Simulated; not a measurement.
Entries from a set of simulations; values are calculated unless marked as measured.

```
I(V) of Tc(0001) / 5.0 Å / 5 layers Re(0001) / 4.5 Å / Tc(0001)
1.0
     2.74000    0.00000    0.00000
    -1.37000    2.37291    0.00000
     0.00000    0.00000   80.93029
Tc Re
24 5
Direct
  0.33333 0.66667 0.08649
  0.66667 0.33333 0.11367
  0.33333 0.66667 0.14084
  0.66667 0.33333 0.16801
  0.33333 0.66667 0.19518
  0.66667 0.33333 0.22235
  0.33333 0.66667 0.24952
  0.66667 0.33333 0.27669
  0.33333 0.66667 0.30387
  0.66667 0.33333 0.33104
  0.33333 0.66667 0.35821
  0.66667 0.33333 0.38538
  0.66667 0.33333 0.61462
  0.33333 0.66667 0.64179
  0.66667 0.33333 0.66896
  0.33333 0.66667 0.69613
  0.66667 0.33333 0.72331
  0.33333 0.66667 0.75048
  0.66667 0.33333 0.77765
  0.33333 0.66667 0.80482
  0.66667 0.33333 0.83199
  0.33333 0.66667 0.85916
  0.66667 0.33333 0.88633
  0.33333 0.66667 0.91351
  0.33333 0.66667 0.44716
  0.66667 0.33333 0.47513
  0.33333 0.66667 0.50309
  0.66667 0.33333 0.53105
  0.33333 0.66667 0.55902
# method: plane-wave DFT, PBE, PAW files; density and current solved under bias between two reservoirs (Landauer), atoms on ideal sites; PAW set dft+soft_1
# program: unnamed code
# settings of one run: cutoff 500 eV, 8×8×1 k-mesh, Fermi-Dirac occupations, smearing width 0.1 eV, lead face Tc(0001), film Re(0001), film layers 5, gap left 5 Å, gap right 4.5 Å, PAW set dft+soft 1
# cost: 2 runs, 41 min in all on 4 threads of Arm Neoverse V1, shared host (the runs of this entry)
# notes: The program’s warnings: xc potential rough in thin density. On every other k-point the current with the probe differs by up to 8.8 % (at 0.5 V), a sign, though no proof, that the mesh serves. Spin-orbit coupling is left out, which matters for Re.
# conductance at 0 V, with the probe: 5.7e13 S/m²
# current density at 0.5 V, with the probe: 3.43e13 A/m²
# voltage drop at 0.5 V, with the probe: 0.470 V
```

[Logs are printed without paths, hosts, clocks, repeated set-up lines and the standing remarks that a program may print on its own settings, such as how far it seeks lower states.]

[Hosts, paths, dates, database ids (printed as entryN), source tags and the programs' standing remarks are cut or masked in the printed files.]
